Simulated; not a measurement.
# Al3Ga5As8 (alloy, x = 0.625, one random ordering in a cell of 16 atoms, cell built by hand): band edges, effective masses and transport

How do electrons and holes move in Al3Ga5As8 (alloy, x = 0.625, one random ordering in a cell of 16 atoms, cell built by hand)? Find the band edges, their curvature and the transport coefficients against doping.

Program: an electronic-structure code. Level of theory: DFT r2SCAN, scalar-relativistic, plane waves, PAW; PAW set soft_1. Results are calculated unless marked as measured.

The structure was built from a prototype and need not be the compound's stable phase.

### Step 1. The structure

Symmetry: I-4m2, No. 119, tetragonal system. Conventional cell: a = 7.999 Å, b = 7.999 Å, c = 11.312 Å, α = 90.00°, β = 90.00°, γ = 90.00°. Nearest to Al lie 4 As at 2.45 Å. Nearest to Ga lie 4 As at 2.45 Å. Al has 4 As at 2.45 Å nearest. Ga has 4 As at 2.45 Å nearest. Nearest to As lie 2 Al at 2.45 Å and 2 Ga at 2.45 Å. As has 3 Ga at 2.45 Å and 1 Al at 2.45 Å nearest. Farther neighbours are not listed.

As a file:

```cif
data_structure
_symmetry_space_group_name_H-M 'P 1'
_symmetry_Int_Tables_number 1
_cell_length_a 7.9988
_cell_length_b 7.9988
_cell_length_c 7.9988
_cell_angle_alpha 120.000
_cell_angle_beta 120.000
_cell_angle_gamma 90.000
_cell_volume 361.87
loop_
_atom_site_label
_atom_site_type_symbol
_atom_site_fract_x
_atom_site_fract_y
_atom_site_fract_z
_atom_site_occupancy
Al1 Al 0.00000 0.00000 0.00000 1
Ga2 Ga 0.50000 0.00000 0.00000 1
Ga3 Ga 0.00000 0.00000 0.50000 1
Al4 Al 0.50000 0.00000 0.50000 1
Al5 Al 0.00000 0.50000 0.50000 1
Ga6 Ga 0.50000 0.50000 0.50000 1
Ga7 Ga 0.00000 0.50000 0.00000 1
Ga8 Ga 0.50000 0.50000 0.00000 1
As9 As 0.12500 0.87500 0.75000 1
As10 As 0.62500 0.87500 0.75000 1
As11 As 0.12500 0.87500 0.25000 1
As12 As 0.62500 0.87500 0.25000 1
As13 As 0.12500 0.37500 0.25000 1
As14 As 0.62500 0.37500 0.25000 1
As15 As 0.12500 0.37500 0.75000 1
As16 As 0.62500 0.37500 0.75000 1
```

### Step 2. A first look on a coarse mesh

A coarse mesh with broad smearing shows cheaply whether there is a gap and how far the cell is from rest. The later settings follow from it.

input.yaml

```yaml
crystal:
  lattice:
    - [-3.999396, 3.999396, 5.656]
    - [3.999396, -3.999396, 5.656]
    - [3.999396, 3.999396, -5.656]
  atoms:
    - { symbol: Al, position: [0.0, 0.0, 0.0] }
    - { symbol: Ga, position: [0.5, 0.0, 0.0] }
    - { symbol: Ga, position: [0.0, 0.0, 0.5] }
    - { symbol: Al, position: [0.5, 0.0, 0.5] }
    - { symbol: Al, position: [0.0, 0.5, 0.5] }
    - { symbol: Ga, position: [0.5, 0.5, 0.5] }
    - { symbol: Ga, position: [0.0, 0.5, 0.0] }
    - { symbol: Ga, position: [0.5, 0.5, 0.0] }
    - { symbol: As, position: [0.125, 0.875, 0.75] }
    - { symbol: As, position: [0.625, 0.875, 0.75] }
    - { symbol: As, position: [0.125, 0.875, 0.25] }
    - { symbol: As, position: [0.625, 0.875, 0.25] }
    - { symbol: As, position: [0.125, 0.375, 0.25] }
    - { symbol: As, position: [0.625, 0.375, 0.25] }
    - { symbol: As, position: [0.125, 0.375, 0.75] }
    - { symbol: As, position: [0.625, 0.375, 0.75] }
kpoints:
  mp_grid: { grid: [4, 4, 4] }
hamiltonian:
  xc: r2scan
  pseudopotentials: { kind: paw, paw: { folder: soft_1 } }
scf:
  occupations: { method: gaussian, width: 0.1 }
output:
  forces: true
  stress: true
  eigenvalues: true
```

Run with:

```sh
$ dft run input.yaml --threads 4 --pin off --max-ram 10240MiB --backend cpu --events-out ev --progress --plain --runs-dir out
```

Numbers of over 12 decimals in the logs are rounded to 6 here.

Log:

```text
Engine: dft, x86_64-unknown-linux-gnu
Pseudopotentials: kind: paw
Pseudopotential: Al, paw, valence charge 3, recommended cutoff 500 eV (meta_gga), soft_1/Al.paw
Pseudopotential: Ga, paw, valence charge 13, recommended cutoff 500 eV (meta_gga), soft_1/Ga.paw
Pseudopotential: As, paw, valence charge 15, recommended cutoff 500 eV (meta_gga), soft_1/As.paw
Functional definition: r2SCAN
  parameter k0 = 0.174
  parameter k1 = 0.065
  parameter a1 = 4.9479
  exchange = r2scan_x(k0 = k0, k1 = k1, a1 = a1)
  correlation = r2scan_c
Crystal: 16 atoms, lattice volume = 361.875 Å³
Basis set: ecut = 500 eV, 9257 PW (Γ), exchange–correlation on 240×240×240 points (64 copies of the dense FFT grid, shifted against one another)
Bands: 117, of which v1, the nominal top of the filled ones, is band 97 counted from 1 (96 counted from 0)
Symmetry: 8 space group operations
Space group: I-4m2 (ITA 119), of the structure as read, at distance tolerance 7.1e-5 Å
k-points: 13 of 64 (time reversal used)
Non-local potential: Al, projectors of the file, l = 0: 2, l = 1: 2, l = 2: 1
Non-local potential: Ga, projectors of the file, l = 0: 2, l = 1: 2, l = 2: 3, l = 3: 1
Non-local potential: As, projectors of the file, l = 0: 2, l = 1: 2, l = 2: 3, l = 3: 1
PAW form: soft (Blöchl's): semilocal exchange-correlation on the pseudo side does not see the compensation charge
PAW frozen core: Al, regenerated for the run's functional (the file was generated under x = pbe(κ = 0.804, μ = 0.219515), c = pbe(β = 0.066725))
PAW frozen core: Ga, regenerated for the run's functional (the file was generated under x = pbe(κ = 0.804, μ = 0.219515), c = pbe(β = 0.066725))
PAW frozen core: As, regenerated for the run's functional (the file was generated under x = pbe(κ = 0.804, μ = 0.219515), c = pbe(β = 0.066725))
PAW one-centre angular grid: Al, 302 points (default); XC on 160 Gauss nodes
PAW one-centre angular grid: Ga, 590 points (default); XC on 160 Gauss nodes
PAW one-centre angular grid: As, 590 points (default); XC on 160 Gauss nodes
Initial density: superposition of atomic densities (chi_scale 0.1, normalization cell, long waves kept (reshape's long-wave potential 0.02 eV rms))
Initial wavefunctions: pseudopotential atomic-orbital guess
Functional: x = r2scan, c = r2scan; τ floored in thin density (d = 2e-4 eV/Å³)
iter 1 solved again at ethr=2.63e-3 eV; its pass at ethr=3.10e-3 eV (dr2=5.10e0 eV) is discarded
SCF iter   1: F=—  HF=-59497.622832 eV  |F-HF|=—  |Δ(HF+E_count)|=         —  Δρ=4.71e-2  dr2=5.10e0  dr2_τ=6.21e-2  ethr=2.63e-3  ⟨swp⟩=1.2  Hψ=7711  notcnv=0
preconditioner: auto → Resta (q_TF=auto, 2.459 Å⁻¹)  ε∞=3.2  [insulator: Δε(μ)=1.307 eV  Ē_g=14.181 eV  σ=0.100 eV  W_gap=1.00  n_scr=88 (ndim 8)  ℏωp=20.8 eV  f_vac=0.000  D(μ)=0.00/eV (n_scr^D=0)  ε∞_Penn≈3.2]
SCF iter   2: F=—  HF=-59497.528656 eV  |F-HF|=—  |Δ(HF+E_count)|=   9.42e-2  Δρ=2.57e-2  dr2=1.69e0  dr2_τ=9.08e-3  ethr=2.63e-3  ⟨swp⟩=2.7  Hψ=1814  notcnv=0
SCF iter   3: F=—  HF=-59497.642342 eV  |F-HF|=—  |Δ(HF+E_count)|=   1.14e-1  Δρ=5.50e-3  dr2=1.11e-1  dr2_τ=1.51e-3  ethr=8.71e-4  ⟨swp⟩=3.2  Hψ=2661  notcnv=0  defer=12
SCF iter   4: F=—  HF=-59497.547578 eV  |F-HF|=—  |Δ(HF+E_count)|=   9.48e-2  Δρ=2.47e-3  dr2=1.54e-2  dr2_τ=1.34e-4  ethr=5.71e-5  ⟨swp⟩=2.1  Hψ=3020  notcnv=0  defer=12
SCF iter   5: F=—  HF=-59497.555224 eV  |F-HF|=—  |Δ(HF+E_count)|=   7.65e-3  Δρ=5.41e-4  dr2=9.12e-4  dr2_τ=3.53e-5  ethr=7.95e-6  ⟨swp⟩=3.0  Hψ=2770  notcnv=0  defer=12
SCF iter   6: F=—  HF=-59497.553877 eV  |F-HF|=—  |Δ(HF+E_count)|=   1.35e-3  Δρ=1.87e-4  dr2=8.16e-5  dr2_τ=2.25e-6  ethr=4.70e-7  ⟨swp⟩=2.0  Hψ=2788  notcnv=0  defer=12
SCF iter   7: F=—  HF=-59497.554021 eV  |F-HF|=—  |Δ(HF+E_count)|=   1.44e-4  Δρ=7.07e-5  dr2=1.48e-5  dr2_τ=2.24e-7  ethr=4.21e-8  ⟨swp⟩=2.0  Hψ=2238  notcnv=0  defer=12
SCF iter   8: F=—  HF=-59497.554036 eV  |F-HF|=—  |Δ(HF+E_count)|=   1.47e-5  Δρ=1.21e-5  dr2=6.88e-7  dr2_τ=7.92e-9  ethr=7.65e-9  ⟨swp⟩=2.0  Hψ=2238  notcnv=0  defer=12
SCF iter   9: F=—  HF=-59497.554036 eV  |F-HF|=—  |Δ(HF+E_count)|=   2.85e-7  Δρ=3.39e-6  dr2=5.66e-8  dr2_τ=9.58e-10  ethr=5.15e-11  ⟨swp⟩=8.8  Hψ=7168  notcnv=0
SCF iter  10: F=-59497.554036 eV  HF=-59497.554036 eV  |F-HF|=2.60e-9  |Δ(HF+E_count)|=   2.50e-8  Δρ=1.64e-6  dr2=1.00e-8  dr2_τ=1.31e-10  ethr=2.92e-11  ⟨swp⟩=4.0  Hψ=5128  notcnv=0
SCF 1 converged in 10 iterations: F = -59497.554036 eV  dr2 = 1.00e-8
  greatest PAW one-centre occupation: 0.999 electrons in one spin orbital (limit 2), on the As atom at site 13 (counted from 0), in its partial waves of l = 2
SCF converged after 10 iterations
Free energy (F): -59497.554036 eV
Harris-Foulkes:  -59497.554036 eV  (|F-HF|=2.60e-9)
Internal energy: -59497.554036 eV  (E = F + TS)
E sigma→0 (E₀):  -59497.554036 eV
Fermi energy:    7.716236 eV
--- Per-component energies (eV) ---
  E_band       = -2563.732527
  E_kinetic    = 1409.196217
  E_local      = -26605.237888  (includes V_loc(G=0)·N_el)
  E_nonlocal   = -3571.398211
  E_hartree    = 15136.433718
  E_xc         = -923.368894
  E_vxc        = -1011.068941  (∫ρ·V_xc dr)
  E_paw        = -27655.631639  (= ΣΔE_a)
  E_vpaw       = -3109.498685  (= ΣTr[D̂ρ^β])
  E_aug_tail   = 0.000319  (compensation charges beyond the density's cutoff)
  E_vtau       = 51.403463  (kinetic-family band-sum trace: ∫τ·v_τ [+ j·A + Jᵃ·Aᵃ] dr)
  E_ewald      = -17272.442852
  E_core_change = -15.104805  (= ΣΔE_core)
  E_smearing   = -0.000000  (= −TS)
  E_closure    = -0.000000  (closes the sum)
  Σ components = -59497.554036   (vs F -59497.554036, Δ=0.00e0)
--- Forces (eV/Å), atoms counted from 1 ---
  atom   1  Al    -0.00000000     0.00000000     0.00000000
  atom   2  Ga    -0.01791552    -0.01791552     0.00000000
  atom   3  Ga    -0.01791552     0.01791552    -0.00000000
  atom   4  Al    -0.00000000     0.00000000    -0.04685789
  atom   5  Al    -0.00000000     0.00000000     0.04685789
  atom   6  Ga     0.01791552    -0.01791552    -0.00000000
  atom   7  Ga     0.01791552     0.01791552     0.00000000
  atom   8  Ga     0.00000000     0.00000000     0.00000000
  atom   9  As    -0.00251723    -0.00000000    -0.04824825
  atom  10  As     0.00000000    -0.00251723     0.04824825
  atom  11  As     0.00000000     0.00251723     0.04824825
  atom  12  As     0.02348620     0.00000000    -0.01770182
  atom  13  As     0.00251723     0.00000000    -0.04824825
  atom  14  As     0.00000000     0.02348620     0.01770182
  atom  15  As     0.00000000    -0.02348620     0.01770182
  atom  16  As    -0.02348620     0.00000000    -0.01770182
  max |Σ_I F_I| component: 1.04e-16 eV/Å
--- Stress (GPa, compression-positive) ---
        0.584363       0.000000       0.000000
        0.000000       0.584363       0.000000
        0.000000       0.000000       0.557645
  P = ⅓ Tr σ = 0.5755 GPa (5.755 kbar)
--- Band table (eV; the first three rows and the last of 13) ---
  k-point 0: bands = [... 93 lower, 5.9965, 6.9867, 7.0054, 7.0054, 8.4220, 8.4741, 8.4741, 8.7659, ... 16 higher]
  k-point 1: bands = [... 93 lower, 5.9244, 5.9538, 6.3946, 6.4017, 8.8677, 9.5370, 9.5707, 9.6643, ... 16 higher]
  k-point 2: bands = [... 93 lower, 5.8386, 5.8493, 5.8926, 5.9270, 9.4680, 9.5725, 10.1539, 10.2202, ... 16 higher]
  k-point 12: bands = [... 93 lower, 5.8605, 5.8605, 5.8674, 5.9128, 9.3733, 9.6612, 10.2817, 10.2817, ... 16 higher]
```

Run time: 57 s. Hardware: 4 threads of Intel Xeon at 2.50GHz (Skylake/Cascade Lake), shared host; peak memory 2.1 GiB; 3.4 min of CPU time.

Numbers from this step:

- free energy: -59497.5540 eV
- pressure: 0.5755 GPa
- energy per atom: -3718.5971 eV
- volume per atom: 22.62 Å³/atom
- VBM k: 0, 0, 0
- CBM k: 0, 0, 0
- gap on the ground-state mesh: 1.417 eV
- direct gap on the ground-state mesh: 1.417 eV

The cell starts near rest (0.6 GPa), and the mesh shows a gap of 1.42 eV.

### Step 3. Relaxing the structure

Band edges move by tens of meV for each per cent of volume, so cell and ions are relaxed before anything is read from the bands.

input.yaml: that of step 2 with these lines changed.

```diff
@@ -28,3 +28,3 @@
 scf:
-  occupations: { method: gaussian, width: 0.1 }
+  occupations: { method: gaussian, width: 0.02 }
 output:
@@ -33 +33,6 @@
   eigenvalues: true
+relax:
+  adjacent_minimum: "off"
+  f_tol: 0.005
+  max_steps: 80
+  cell: { stress_tol: 0.05 }
```

Log:

```text
[...]
Crystal: 16 atoms, lattice volume = 361.875 Å³
Basis set: ecut = 500 eV, 9257 PW (Γ), exchange–correlation on 240×240×240 points (64 copies of the dense FFT grid, shifted against one another)
Bands: 117, of which v1, the nominal top of the filled ones, is band 97 counted from 1 (96 counted from 0)
Symmetry: 8 space group operations
[...]
k-points: 13 of 64 (time reversal used)
[...]
SCF iter  10: F=-59497.554036 eV  HF=-59497.554036 eV  |F-HF|=2.82e-9  |Δ(HF+E_count)|=   2.41e-8  Δρ=1.65e-6  dr2=1.01e-8  dr2_τ=1.31e-10  ethr=2.91e-11  ⟨swp⟩=4.0  Hψ=5127  notcnv=0
SCF 1 converged in 10 iterations: F = -59497.554036 eV  dr2 = 1.01e-8
[...]
relax step   1: F+E_penalty+E_count = -59497.55403588 eV  Δ(F+E_penalty+E_count) = +0.000e0 eV  max|allowed force component| = 4.825e-2 eV/Å  Δτ_max = 0.0000 Å  P = +0.575 GPa  Ω = 361.875 Å³  (10 SCF iters, dr2 threshold 1.00e-7 eV, accepted)
Crystal: 16 atoms, lattice volume = 364.573 Å³
Basis set: ecut = 500 eV, 9305 PW (Γ), exchange–correlation on 240×240×240 points (64 copies of the dense FFT grid, shifted against one another)
[...]
SCF iter   6: F=-59497.559263 eV  HF=-59497.559263 eV  |F-HF|=8.67e-8  |Δ(HF+E_count)|=   1.35e-7  Δρ=6.53e-6  dr2=1.64e-7  dr2_τ=1.34e-9  ethr=4.40e-10  ⟨swp⟩=6.3  Hψ=5893  notcnv=0
SCF 2 converged in 6 iterations: F = -59497.559263 eV  dr2 = 1.64e-7
relax step   2: F+E_penalty+E_count = -59497.55926291 eV  Δ(F+E_penalty+E_count) = -5.227e-3 eV  max|allowed force component| = 8.587e-3 eV/Å  Δτ_max = 0.0053 Å  P = +0.019 GPa  Ω = 364.573 Å³  energy of the carried Pulay correction = -5.028e-4 eV  (6 SCF iters, dr2 threshold 8.54e-7 eV, accepted)
Crystal: 16 atoms, lattice volume = 364.690 Å³
[...]
SCF iter   6: F=-59497.559284 eV  HF=-59497.559284 eV  |F-HF|=4.87e-10  |Δ(HF+E_count)|=   2.20e-9  Δρ=6.64e-7  dr2=2.22e-9  dr2_τ=2.77e-11  ethr=2.38e-12  ⟨swp⟩=5.7  Hψ=5470  notcnv=0
SCF 3 converged in 6 iterations: F = -59497.559284 eV  dr2 = 2.22e-9
[...]
relax step   3: F+E_penalty+E_count = -59497.55928426 eV  Δ(F+E_penalty+E_count) = -2.135e-5 eV  max|allowed force component| = 2.782e-3 eV/Å  Δτ_max = 0.0011 Å  P = -0.006 GPa  Ω = 364.690 Å³  energy of the carried Pulay correction = -5.247e-4 eV  (6 SCF iters, dr2 threshold 4.61e-9 eV, accepted)
[...]
SCF iter   5: F=-59497.559781 eV  HF=-59497.559781 eV  |F-HF|=4.37e-11  |Δ(HF+E_count)|=  4.22e-10  Δρ=1.34e-7  dr2=2.97e-11  dr2_τ=2.89e-12  ethr=1.00e-12  ⟨swp⟩=4.7  Hψ=5008  notcnv=0
SCF 4 converged in 5 iterations: F = -59497.559781 eV  dr2 = 2.97e-11
[...]
relax step   4: F+E_penalty+E_count = -59497.55978117 eV  Δ(F+E_penalty+E_count) = -4.969e-4 eV  max|allowed force component| = 2.778e-3 eV/Å  Δτ_max = 0.0000 Å  P = -0.005 GPa  Ω = 364.690 Å³  stress off target by 6.10e-3 GPa  SCF on the basis re-selected at this cell (its energy is not comparable with the rows above)  (5 SCF iters)
basis re-selected at this cell: Δ(F+E_penalty+E_count) = -4.969e-4 eV, ΔP = +0.001 GPa vs the last step (what re-selecting the basis moved, of the pressure what is left beyond the Pulay correction that the steps carried, after the strain that the cell walked since its last selection, with what the two solves' SCF thresholds leave and, on support functions, any second-order correction that the steps lacked; it is no m [...]
SCF converged after 5 iterations
Free energy (F): -59497.559781 eV
[...]
Internal energy: -59497.559781 eV  (E = F + TS)
E sigma→0 (E₀):  -59497.559781 eV
Fermi energy:    7.595715 eV
[...]
--- Forces (eV/Å), atoms counted from 1 ---
  atom   1  Al    -0.00000000     0.00000000    -0.00000000
  atom   2  Ga    -0.00079958    -0.00079958    -0.00000000
  atom   3  Ga    -0.00079958     0.00079958     0.00000000
  atom   4  Al    -0.00000000     0.00000000    -0.00277763
  atom   5  Al    -0.00000000     0.00000000     0.00277763
  atom   6  Ga     0.00079958    -0.00079958     0.00000000
  atom   7  Ga     0.00079958     0.00079958    -0.00000000
  atom   8  Ga     0.00000000     0.00000000    -0.00000000
  atom   9  As     0.00171680    -0.00000000    -0.00253219
  atom  10  As     0.00000000     0.00171680     0.00253219
  atom  11  As     0.00000000    -0.00171680     0.00253219
  atom  12  As     0.00182156     0.00000000     0.00100911
  atom  13  As    -0.00171680     0.00000000    -0.00253219
  atom  14  As     0.00000000     0.00182156    -0.00100911
  atom  15  As     0.00000000    -0.00182156    -0.00100911
  atom  16  As    -0.00182156     0.00000000     0.00100911
  max |Σ_I F_I| component: 1.07e-16 eV/Å
--- Stress (GPa, compression-positive) ---
       -0.004225       0.000000       0.000000
        0.000000      -0.004225       0.000000
        0.000000       0.000000      -0.006105
  P = ⅓ Tr σ = -0.0049 GPa (-0.049 kbar)
--- Band table (eV; the first three rows and the last of 13) ---
  k-point 0: bands = [... 93 lower, 5.9132, 6.8911, 6.9088, 6.9088, 8.2824, 8.3508, 8.3508, 8.6569, ... 16 higher]
  k-point 1: bands = [... 93 lower, 5.8385, 5.8713, 6.3076, 6.3132, 8.7790, 9.4106, 9.4464, 9.5625, ... 16 higher]
  k-point 2: bands = [... 93 lower, 5.7534, 5.7613, 5.8085, 5.8498, 9.3734, 9.4773, 10.0329, 10.1047, ... 16 higher]
  k-point 12: bands = [... 93 lower, 5.7673, 5.7673, 5.7846, 5.8341, 9.2720, 9.5668, 10.1669, 10.1669, ... 16 higher]
--- Relaxed structure (3 steps of the walk, 3 accepted, 1 SCFs on fresh bases) ---
  F+E_penalty+E_count = -59497.55978117 eV   max|allowed force component| = 2.778e-3 eV/Å   (the final SCF, on the basis selected at the relaxed cell)
  cell:  # Å, volume = 364.6902 Å³
    - [-4.010400, 4.010400, 5.668769]
    - [4.010400, -4.010400, 5.668769]
    - [4.010400, 4.010400, -5.668769]
  atoms:
    - { symbol: Al, position: [0, 0, 0] }
    - { symbol: Ga, position: [0.499875, -0.000124752, -0.000249504] }
    - { symbol: Ga, position: [0.000124752, -0.000124752, 0.5] }
    - { symbol: Al, position: [0.499572, -0.000428356, 0.5] }
    - { symbol: Al, position: [0.000428356, 0.500428, 0.5] }
    - { symbol: Ga, position: [0.499875, 0.500125, 0.5] }
    - { symbol: Ga, position: [0.000124752, 0.500125, 0.000249504] }
    - { symbol: Ga, position: [0.5, 0.5, 0] }
    - { symbol: As, position: [0.124751, 0.874817, 0.750067] }
    - { symbol: As, position: [0.625316, 0.875249, 0.750067] }
    - { symbol: As, position: [0.125183, 0.875249, 0.249933] }
    - { symbol: As, position: [0.624810, 0.875116, 0.250306] }
    - { symbol: As, position: [0.124751, 0.374684, 0.249933] }
    - { symbol: As, position: [0.625496, 0.375190, 0.250306] }
    - { symbol: As, position: [0.124884, 0.375190, 0.749694] }
    - { symbol: As, position: [0.624810, 0.374504, 0.749694] }
```

Wall time 3.3 min (4 threads); peak memory 2.2 GiB.

Step by step:

```
step  energy less that of the first step (eV)  largest force component (eV/Å)  pressure (GPa)  volume (Å³)
   1                                   0.0000                          0.0482            0.58       361.87
   2                                  -0.0052                          0.0086            0.02       364.57
   3                                  -0.0052                          0.0028           -0.01       364.69
  4*                                  -0.0057                          0.0028            0.00       364.69
```

Relaxation steps marked * repeat the geometry before them on a plane-wave basis chosen anew for their cell, so energy and pressure can jump there.

The run keeps the 8 symmetry operations that it works with, so distortions that break them were not tested.

```
conventional cell, symmetrised  before   after  change
                         a (Å)   7.999   8.021  +0.3 %
                         b (Å)   7.999   8.021  +0.3 %
                         c (Å)  11.312  11.338  +0.2 %
              volume (Å³/atom)   22.62   22.79  +0.8 %
```

Numbers from this step:

```
free energy                         : -59497.5598 eV
pressure                            : -0.004851 GPa
energy per atom                     : -3718.5975 eV
volume per atom                     : 22.79 Å³/atom
gap on the ground-state mesh        : 1.374 eV
direct gap on the ground-state mesh : 1.374 eV
```

The relaxation ends with a largest force component of 0.0028 eV/Å and a pressure of 0.00 GPa.

(Part 1 of 3 ends here.)

[Launcher and loader lines and one remark on files are left out of these logs.]

[Logs are printed without paths, hosts, clocks, repeated set-up lines and the standing remarks that a program may print on its own settings, such as how far it seeks lower states.]

[Hosts, paths, dates, database ids (printed as entryN), source tags and the programs' standing remarks are cut or masked in the printed files.]
